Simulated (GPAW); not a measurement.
Records of electronic-structure calculations.

**The basis that the transmission of H2 in line between two Bi chains needs**

The cell holds 10 atoms: 8 Bi and 2 H. Its edges and angles: a = 9.000 Å, b = 9.000 Å, c = 24.538 Å, α = 90.0°, β = 90.0°, γ = 90.0°. Regions: left lead, 4 atoms (4 Bi); channel, 2 atoms (2 H); right lead, 4 atoms (4 Bi). Vacuum lies along a and b. The structure is stacked along c, and the current runs across the ab planes.

```xyz
10
Lattice="9.0000 0.0000 0.0000 0.0000 9.0000 0.0000 0.0000 0.0000 24.5376" Properties=species:S:1:pos:R:3
Bi    4.5000    4.5000    1.4500
Bi    4.5000    4.5000    4.3500
Bi    4.5000    4.5000    7.2500
Bi    4.5000    4.5000   10.1500
H     4.5000    4.5000   11.8438
H     4.5000    4.5000   12.6938
Bi    4.5000    4.5000   14.3876
Bi    4.5000    4.5000   17.2876
Bi    4.5000    4.5000   20.1876
Bi    4.5000    4.5000   23.0876
```

```yaml
method: GPAW LCAO, PAW setups; Landauer transmission from Green's functions with principal layers (ASE), zero bias (and 1 further level or step)
program: GPAW 26.7.0
settings_of_one_run: DZP basis, PBE, grid spacing 0.2 Å, smearing width 0.1 eV, energies (-2, 2, 0.05) eV, broadening 0.0001 eV, 1×1×3 SCF mesh, 19 k-points along the leads, period 5.8 Å, temperature 500 K, bias (0.1, 0.2, 0.5, 1, 1.5, 2) V
cost: 6 runs, 3.7 min in all on 1 thread of Arm Neoverse N1, shared host (the runs of this entry)
notes: The geometry was built from estimated bond lengths and not relaxed, so the numbers describe this model structure. Spin-orbit coupling is left out, which matters for the heavy atoms here. The currents use the zero-bias T(E) throughout, which holds only while the bias is small against the distance to the nearest feature.
conductance: 1.60 G₀
transmission_at_the_fermi_level_mean_of_the_spins: 1.60
thermopower: about 0 (under 1.5 μV/K)
```

In the dzp basis the junction conducts 1.60 G₀ at 500 K, with T = 1.60 a spin at the Fermi level; the sz basis reaches that conductance within 10 %. At the Fermi level the three most open eigenchannels pass 1.00, 0.30 and 0.30.

[Logs are printed without paths, hosts, clocks, repeated set-up lines and the standing remarks that a program may print on its own settings, such as how far it seeks lower states.]

[Hosts, paths, dates, database ids (printed as entryN), source tags and the programs' standing remarks are cut or masked in the printed files.]
